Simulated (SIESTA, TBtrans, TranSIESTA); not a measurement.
**Transport through carbon nanotube (3, 3); a Ca atom over a ring**

A study of how the conductance of carbon nanotube (3, 3); a Ca atom over a ring changes with the level of theory. The current runs along the third cell vector; the first and last atoms are layers of the leads.

Calculated with SIESTA 5.4.2, TranSIESTA 5.4.2 and TBtrans 5.4.2; PBE, numerical atomic orbitals (DZP), PseudoDojo norm-conserving files converted to PSML; other levels are named step by step, in the first sound run; inputs show where later runs differ.

### Step 1. Starting point

The cell holds 121 atoms: 120 C and 1 Ca. Cell: a = 12.068 Å, b = 12.068 Å, c = 24.595 Å, α = 90.0°, β = 90.0°, γ = 90.0°. Regions: left electrode layer, 36 atoms (36 C); scattering region, 49 atoms (48 C and 1 Ca); right electrode layer, 36 atoms (36 C). Vacuum lies along a and b. The structure's axis is c.

### Step 2. The electrode

The half-infinite leads enter through self-energies, which come from the Hamiltonian of one bulk principal layer. This run also gives the lead's Fermi level, to which the junction is matched.

ELEC.fdf reads:

```
SystemLabel ELEC
NumberOfAtoms 36
NumberOfSpecies 2
%block ChemicalSpeciesLabel
  1 6 C
  2 20 Ca
%endblock ChemicalSpeciesLabel
LatticeConstant 1.0 Ang
%block LatticeVectors
  12.068000 0.000000 0.000000
  0.000000 12.068000 0.000000
  0.000000 0.000000 7.378536
%endblock LatticeVectors
AtomicCoordinatesFormat Ang
%block AtomicCoordinatesAndAtomicSpecies
  4.122665 6.729669 0.614878 1
  5.017000 7.795496 0.614878 1
  5.017000 4.272504 0.614878 1
  6.387201 4.030901 0.614878 1
  7.592135 7.341430 0.614878 1
  8.068000 6.034000 0.614878 1
  4.000000 6.034000 1.844634 1
  4.475866 4.726570 1.844634 1
  5.680800 8.037099 1.844634 1
  7.051000 7.795496 1.844634 1
  7.051000 4.272504 1.844634 1
  7.945335 5.338331 1.844634 1
  4.122665 6.729669 3.074390 1
  5.017000 7.795496 3.074390 1
  5.017000 4.272504 3.074390 1
  6.387201 4.030901 3.074390 1
  7.592135 7.341430 3.074390 1
  8.068000 6.034000 3.074390 1
  4.000000 6.034000 4.304146 1
  4.475866 4.726570 4.304146 1
  5.680800 8.037099 4.304146 1
  7.051000 7.795496 4.304146 1
  7.051000 4.272504 4.304146 1
  7.945335 5.338331 4.304146 1
  4.122665 6.729669 5.533902 1
  5.017000 7.795496 5.533902 1
  5.017000 4.272504 5.533902 1
  6.387201 4.030901 5.533902 1
  7.592135 7.341430 5.533902 1
  8.068000 6.034000 5.533902 1
  4.000000 6.034000 6.763658 1
  4.475866 4.726570 6.763658 1
  5.680800 8.037099 6.763658 1
  7.051000 7.795496 6.763658 1
  7.051000 4.272504 6.763658 1
  7.945335 5.338331 6.763658 1
%endblock AtomicCoordinatesAndAtomicSpecies
%block DM.InitSpin
%endblock DM.InitSpin
XC.Functional GGA
XC.Authors PBE
PAO.BasisSize DZP
PAO.EnergyShift 0.01 Ry
PAO.SplitNorm 0.15
Mesh.Cutoff 300 Ry
ElectronicTemperature 300 K
Spin polarized
MaxSCFIterations 200
SCF.MustConverge true
SCF.DM.Tolerance 0.0001
SCF.H.Tolerance 0.001 eV
SCF.Mixer.Method Pulay
SCF.Mixer.Weight 0.05
SCF.Mixer.History 10
WriteMullikenPop 1
%block kgrid.MonkhorstPack
  1 0 0 0.0
  0 1 0 0.0
  0 0 42 0.0
%endblock kgrid.MonkhorstPack
Diag.ParallelOverK true
TS.HS.Save true
TS.DE.Save true
```

The run is started by

```
$ OMP_NUM_THREADS=1 mpirun -n 8 siesta ELEC.fdf > dzp.lead.out
```

The program printed:

```text
[set-up: chosen lines alone; mixer, timer, moment and ruler lines and repeats of a warning are left out throughout]
                           *  WELCOME TO SIESTA  *
reinit: Reading from file ELEC.fdf
*** WARNING:  FDF module: fdf_read: block DM.InitSpin is empty...
reinit: System Label: ELEC
Semicore shell(s) with  8 electrons included in the valence for Ca
%block PAO.Basis                 # Define Basis set
# WARNING: This information might be incomplete!
C                     2                    # Species label, number of l-shells
 n=2   0   2                         # n, l, Nzeta
   4.484      3.048
   1.000      1.000
 n=2   1   2 P   1                   # n, l, Nzeta, Polarization, NzetaPol
   5.436      3.692
   1.000      1.000
Ca                    4                    # Species label, number of l-shells
 n=3   0   1                         # n, l, Nzeta
   3.189
   1.000
 n=4   0   2                         # n, l, Nzeta
   8.412      6.393
   1.000      1.000
 n=3   1   1                         # n, l, Nzeta
   3.626
   1.000
 n=4   1   1                         # n, l, Nzeta
   8.412
   1.000
%endblock PAO.Basis
siesta: System type = chain
initatomlists: Number of atoms, orbitals, and projectors:     36   468   288
redata: Spin configuration                          = collinear
redata: Mesh Cutoff                                 =   300.0000 Ry
redata: Max. number of SCF Iter                     =      200
Total number of electrons:   144.000000
siesta: k-grid: Number of k-points = 22
Attempting to read DM from file... Failed...
InitMesh: MESH = 128 x 128 x 80 = 1310720
InitMesh: Mesh cutoff (required, used) =   300.000   310.922 Ry
[...]
iscf     Eharris(eV)        E_KS(eV)     FreeEng(eV)     dDmax    Ef(eV) dHmax(eV)
   scf:    1    -5805.454971    -5866.955220    -5866.960387  0.930152 -5.191419  3.935498
   scf:    2    -5868.085293    -5867.528753    -5867.533906  0.003539 -5.043875  3.561502
   scf:    3    -5870.993127    -5869.922686    -5869.927738  0.036116 -3.770721  0.325188
   scf:    4    -5869.635706    -5869.991697    -5869.996764  0.004415 -3.975533  0.975801
   scf:    5    -5869.992633    -5870.182120    -5870.187129  0.018022 -3.397660  0.620043
   scf:    6    -5870.264814    -5870.262327    -5870.267367  0.008582 -3.724671  0.154210
   scf:    7    -5870.269319    -5870.266980    -5870.272014  0.001751 -3.662377  0.007866
   scf:    8    -5870.266660    -5870.266839    -5870.271875  0.000236 -3.670945  0.026971
   scf:    9    -5870.267014    -5870.266994    -5870.272029  0.000404 -3.656870  0.007417
mix: Pulay -- inversion failed, > SVD [rank/size] 4 / 8
   scf:   10    -5870.267009    -5870.267003    -5870.272039  0.000121 -3.660187  0.000488
   scf:   11    -5870.267004    -5870.267003    -5870.272039  0.000004 -3.660073  0.000179
SCF Convergence by DM+H criterion
max |DM_out - DM_in|         :     0.0000036722
max |H_out - H_in|      (eV) :     0.0001785583
SCF cycle converged after 11 iterations
[...]
siesta: E_KS(eV) =            -5870.2670
[...]
Max    1.492680    constrained
[...]
siesta: Final energy (eV):
siesta:  Band Struct. =   -1929.501154
siesta:       Kinetic =    4093.841362
siesta:       Hartree =   17568.235347
siesta:         Edftu =       0.000000
siesta:       Eso     =       0.000000
siesta:    Ext. field =       0.000000
siesta:         Exch. =   -1927.230570
siesta:         Corr. =    -185.244182
siesta:     Bulk bias =       0.000000
siesta:   Exch.-corr. =   -2112.474751
siesta:  Ion-electron =  -38845.334067
siesta:       Ion-ion =   13425.465105
siesta:       Ekinion =       0.000000
siesta: D3 dispersion =       0.000000
siesta:         Total =   -5870.267003
siesta:         Fermi =      -3.660073
[...]
WARNING: BASIS_ENTHALPY and BASIS_HARRIS_ENTHALPY files are deprecated. They will be removed in future releases.
[...]
Job completed
Job completed
```

Run time: 36 s. Hardware: 8 MPI ranks of Arm Neoverse V2, shared host; peak memory 1.9 GiB.

Numbers from this step:

* free energy: -5870.2720 eV
* Fermi energy: -3.660 eV
* orbitals: 468
* largest coupling past the next principal layer: 0 eV

SIESTA lists orbital radii in bohr. The longest on the lead's atoms, 5.44 bohr, is 2.88 Å, so two such orbitals overlap up to 5.75 Å; the nearest atoms of layers two apart are 8.64 Å apart. The projectors of the pseudopotentials let the Hamiltonian reach a little farther than the overlap.

A principal layer may touch only the next one. The stored Hamiltonian has no element past the next layer.

### Step 3. Self-consistent junction, 0 V, case PBE, DZP

This step: PBE, numerical atomic orbitals (DZP), PseudoDojo norm-conserving files converted to PSML; open system by non-equilibrium Green functions (TranSIESTA 5.4.2).

The scattering region is made self-consistent with the leads attached; the density comes from a contour in the complex plane, and the charge is free to flow in or out.

DEV.fdf reads:

```
SystemLabel DEV
NumberOfAtoms 121
NumberOfSpecies 2
%block ChemicalSpeciesLabel
  1 6 C
  2 20 Ca
%endblock ChemicalSpeciesLabel
LatticeConstant 1.0 Ang
%block LatticeVectors
  12.068000 0.000000 0.000000
  0.000000 12.068000 0.000000
  0.000000 0.000000 24.595121
%endblock LatticeVectors
AtomicCoordinatesFormat Ang
%block AtomicCoordinatesAndAtomicSpecies
  4.122665 6.729669 0.614878 1
  5.017000 7.795496 0.614878 1
  5.017000 4.272504 0.614878 1
  6.387201 4.030901 0.614878 1
  7.592135 7.341430 0.614878 1
  8.068000 6.034000 0.614878 1
  4.000000 6.034000 1.844634 1
  4.475866 4.726570 1.844634 1
  5.680800 8.037099 1.844634 1
  7.051000 7.795496 1.844634 1
  7.051000 4.272504 1.844634 1
  7.945335 5.338331 1.844634 1
  4.122665 6.729669 3.074390 1
  5.017000 7.795496 3.074390 1
  5.017000 4.272504 3.074390 1
  6.387201 4.030901 3.074390 1
  7.592135 7.341430 3.074390 1
  8.068000 6.034000 3.074390 1
  4.000000 6.034000 4.304146 1
  4.475866 4.726570 4.304146 1
  5.680800 8.037099 4.304146 1
  7.051000 7.795496 4.304146 1
  7.051000 4.272504 4.304146 1
  7.945335 5.338331 4.304146 1
  4.122665 6.729669 5.533902 1
  5.017000 7.795496 5.533902 1
  5.017000 4.272504 5.533902 1
  6.387201 4.030901 5.533902 1
  7.592135 7.341430 5.533902 1
  8.068000 6.034000 5.533902 1
[... 85 atom lines left out ...]
  4.000000 6.034000 23.980243 1
  4.475866 4.726570 23.980243 1
  5.680800 8.037099 23.980243 1
  7.051000 7.795496 23.980243 1
  7.051000 4.272504 23.980243 1
  7.945335 5.338331 23.980243 1
%endblock AtomicCoordinatesAndAtomicSpecies
%block DM.InitSpin
  52 0.50
  66 0.50
  70 0.50
%endblock DM.InitSpin
XC.Functional GGA
XC.Authors PBE
PAO.BasisSize DZP
PAO.EnergyShift 0.01 Ry
PAO.SplitNorm 0.15
Mesh.Cutoff 300 Ry
ElectronicTemperature 300 K
Spin polarized
MaxSCFIterations 200
SCF.MustConverge true
SCF.DM.Tolerance 0.002
SCF.H.Tolerance 0.03 eV
TS.SCF.DM.Tolerance 0.0001
TS.SCF.H.Tolerance 2.205e-04 Ry
SCF.Mixer.Method Pulay
SCF.Mixer.Weight 0.05
SCF.Mixer.History 10
WriteMullikenPop 1
%block kgrid.MonkhorstPack
  1 0 0 0.0
  0 1 0 0.0
  0 0 4 0.0
%endblock kgrid.MonkhorstPack
%block TS.Elecs
  Left
  Right
%endblock TS.Elecs
%block TS.Elec.Left
  HS ELEC.TSHS
  DM-init bulk
  chemical-potential Left
  semi-inf-direction -A3
  electrode-position 1
  bulk true
  Eta 0.0001 eV
  Out-of-core false
  tbt.Out-of-core false
%endblock TS.Elec.Left
%block TS.Elec.Right
  HS ELEC.TSHS
  DM-init bulk
  chemical-potential Right
  semi-inf-direction +A3
  electrode-position end -1
  bulk true
  Eta 0.0001 eV
  Out-of-core false
  tbt.Out-of-core false
%endblock TS.Elec.Right
%block TS.ChemPots
  Left
  Right
%endblock TS.ChemPots
%block TS.ChemPot.Left
  mu V/2
  contour.eq
    begin
      C-Left
      T-Left
    end
%endblock TS.ChemPot.Left
%block TS.Contour.C-Left
  part circle
  from -70.0 eV + V/2 to -10 kT + V/2
  points 40
  method g-legendre
%endblock TS.Contour.C-Left
%block TS.Contour.T-Left
  part tail
  from prev to inf
  points 10
  method g-fermi
%endblock TS.Contour.T-Left
%block TS.ChemPot.Right
  mu -V/2
  contour.eq
    begin
      C-Right
      T-Right
    end
%endblock TS.ChemPot.Right
%block TS.Contour.C-Right
  part circle
  from -70.0 eV - V/2 to -10 kT - V/2
  points 40
  method g-legendre
%endblock TS.Contour.C-Right
%block TS.Contour.T-Right
  part tail
  from prev to inf
  points 10
  method g-fermi
%endblock TS.Contour.T-Right
TS.Elecs.Neglect.Principal true
TS.Contours.Eq.Pole 2.5 eV
%block TS.Contours.nEq
  neq
%endblock TS.Contours.nEq
%block TS.Contour.nEq.neq
  part line
  from -|V|/2 - 5 kT to |V|/2 + 5 kT
  delta 0.02 eV
  method mid-rule
%endblock TS.Contour.nEq.neq
SaveElectrostaticPotential true
DM.UseSaveDM true
SolutionMethod transiesta
TS.Voltage 0 eV
TS.SCF.dQ.Converge false
TS.Contours.nEq.Eta 0.005 eV
```

The run is started by

```
$ OMP_NUM_THREADS=1 mpirun -n 8 siesta DEV.fdf > dzp.scf0.out
```

The program printed:

```text
[the stored log is cut in its middle, and the cycles with open boundaries fall in the cut; a charge line ahead of the cut is that of the start]
[set-up: chosen lines alone; mixer, timer, moment and ruler lines and repeats of a warning are left out throughout]
                           *  WELCOME TO SIESTA  *
reinit: Reading from file DEV.fdf
reinit: System Label: DEV
Semicore shell(s) with  8 electrons included in the valence for Ca
# WARNING: This information might be incomplete!
siesta: System type = slab
initatomlists: Number of atoms, orbitals, and projectors:    121  1569   978
redata: Spin configuration                          = collinear
redata: Mesh Cutoff                                 =   300.0000 Ry
redata: Max. number of SCF Iter                     =      200
Total number of electrons:   490.000000
siesta: k-grid: Number of k-points = 3
ts: Voltage                                         =    0.0000 Volts
ts: Electronic temperature                          =  300.000000 K
ts: Solution method                                 =    BTD
ts:           >> Electrodes <<
ts: >> Left
ts:   Semi-infinite direction for electrode         = negative wrt. E3
ts:   Chemical shift                                =    0.000000 eV
ts:   Electronic temperature                        =  300.000000 K
ts:   Bulk H, S in electrode region                 =    T
ts: >> Right
ts:   Semi-infinite direction for electrode         = positive wrt. E3
ts:   Chemical shift                                =    0.000000 eV
ts:   Electronic temperature                        =  300.000000 K
ts:   Bulk H, S in electrode region                 =    T
ts:            >> Residual contour <<
ts:    Number of poles                              =   16
ts:          >> Equilibrium contour <<
 Left principal cell is perfect!
 Right principal cell is perfect!
Attempting to read DM, EDM from TSDE file... Failed...
Attempting to read DM from file... Failed...
transiesta: Initialization run using siesta
InitMesh: MESH = 128 x 128 x 270 = 4423680
InitMesh: Mesh cutoff (required, used) =   300.000   310.922 Ry
[...]
iscf     Eharris(eV)        E_KS(eV)     FreeEng(eV)     dDmax    Ef(eV) dHmax(eV)
   scf:    1   -20368.355058   -20600.095312   -20600.111545  0.975110 -5.019277 12.110564
   scf:    2   -20606.717768   -20603.688266   -20603.709068  0.031362 -4.944201  9.007422
   scf:    3   -20605.876955   -20604.796815   -20604.818675  0.010207 -4.890756  8.298031
   scf:    4   -20604.260900   -20612.100121   -20612.119934  0.673906 -3.956712  8.675158
   scf:    5   -20616.470833   -20615.076872   -20615.123724  0.264376 -3.882406  2.558979
   scf:    6   -20609.454636   -20612.960569   -20612.979876  0.263956 -3.852995  8.002626
   scf:    7   -20617.440075   -20616.000434   -20616.046796  0.306002 -3.705750  1.915208
   scf:    8   -20614.218796   -20615.837564   -20615.866579  0.330002 -3.574229  3.817562
   scf:    9   -20616.682866   -20616.358825   -20616.396162  0.147907 -3.594460  1.490689
   scf:   10   -20616.438507   -20616.405371   -20616.442699  0.042070 -3.588544  1.408274
   scf:   11   -20616.506534   -20616.510971   -20616.548932  0.122679 -3.628702  0.341832
   scf:   12   -20616.584453   -20616.547335   -20616.581353  0.050962 -3.629953  0.163515
   scf:   13   -20616.621000   -20616.583377   -20616.612906  0.067401 -3.639079  0.317707
   scf:   14   -20616.626891   -20616.605403   -20616.631144  0.048688 -3.644722  0.485712
   scf:   15   -20616.649898   -20616.627100   -20616.648193  0.040344 -3.652548  0.479299
   scf:   16   -20616.632362   -20616.629813   -20616.650664  0.002551 -3.653424  0.414104
   scf:   17   -20616.636339   -20616.633614   -20616.654524  0.007566 -3.652272  0.257932
   scf:   18   -20616.634611   -20616.634607   -20616.655644  0.008585 -3.651654  0.099682
   scf:   19   -20616.637811   -20616.636341   -20616.656611  0.008594 -3.653855  0.084111
   scf:   20   -20616.636611   -20616.636491   -20616.656719  0.001545 -3.653479  0.056448
   scf:   21   -20616.636698   -20616.636621   -20616.656832  0.001002 -3.653345  0.053697
   scf:   22   -20616.636700   -20616.636662   -20616.656858  0.000280 -3.653416  0.050033
   scf:   23   -20616.636365   -20616.636542   -20616.656889  0.003520 -3.652277  0.030992
   scf:   24   -20616.636734   -20616.636646   -20616.656924  0.000709 -3.652502  0.022508
SCF Convergence by DM+H criterion
max |DM_out - DM_in|         :     0.0007087521
max |H_out - H_in|      (eV) :     0.0225084504
SCF cycle converged after 24 iterations
[...]
*  WELCOME TO TRANSIESTA  *
[...]
transiesta: Initializing bulk DM in electrodes.
[...]
[... cut ...]
[...]
dhscf: Vacuum level (max, mean) =   -0.269572   -0.373377 eV
[...]
Job completed
Job completed
```

It took 37 min on 8 MPI ranks; peak memory 3.5 GiB.

This step gave:

```
orbitals                         : 1569
excess charge of the open region : -0.0454 e
```

Mulliken moment by element, in μB:

```
element  atoms   mean  spread (r.m.s.)   least  largest
      C    120  0.001            0.004  -0.005    0.019
     Ca      1  0.759            0.000   0.759    0.759
```

The atoms farthest from the mean of their element:

```
atom        x, y, z (Å)  Mulliken moment (μB)
 C54  7.59, 7.34, 10.45                 0.019
 C48   7.95, 5.34, 9.22                 0.014
 C61  7.95, 5.34, 11.68                 0.014
 C51  5.02, 7.80, 10.45                 0.013
 C41   7.59, 7.34, 7.99                 0.012
 C66  7.59, 7.34, 12.91                 0.011
 C56  4.00, 6.03, 11.68                 0.009
 C43   4.00, 6.03, 9.22                 0.009
```

The open region is not held to a fixed charge; it ends 0.045 electron under neutrality, which can shift levels. The largest force on an atom between the electrode layers and over 3 Å from them is 7.0 eV/Å, so this geometry lies far from its minimum at this level.

(Continued in part 2 of 4.)

[Logs are printed without paths, hosts, clocks, repeated set-up lines and the standing remarks that a program may print on its own settings, such as how far it seeks lower states.]

[Hosts, paths, dates, database ids (printed as entryN), source tags and the programs' standing remarks are cut or masked in the printed files.]

[The hand estimate by Mott's formula is printed only where it lies within 25 % of the full integral.]
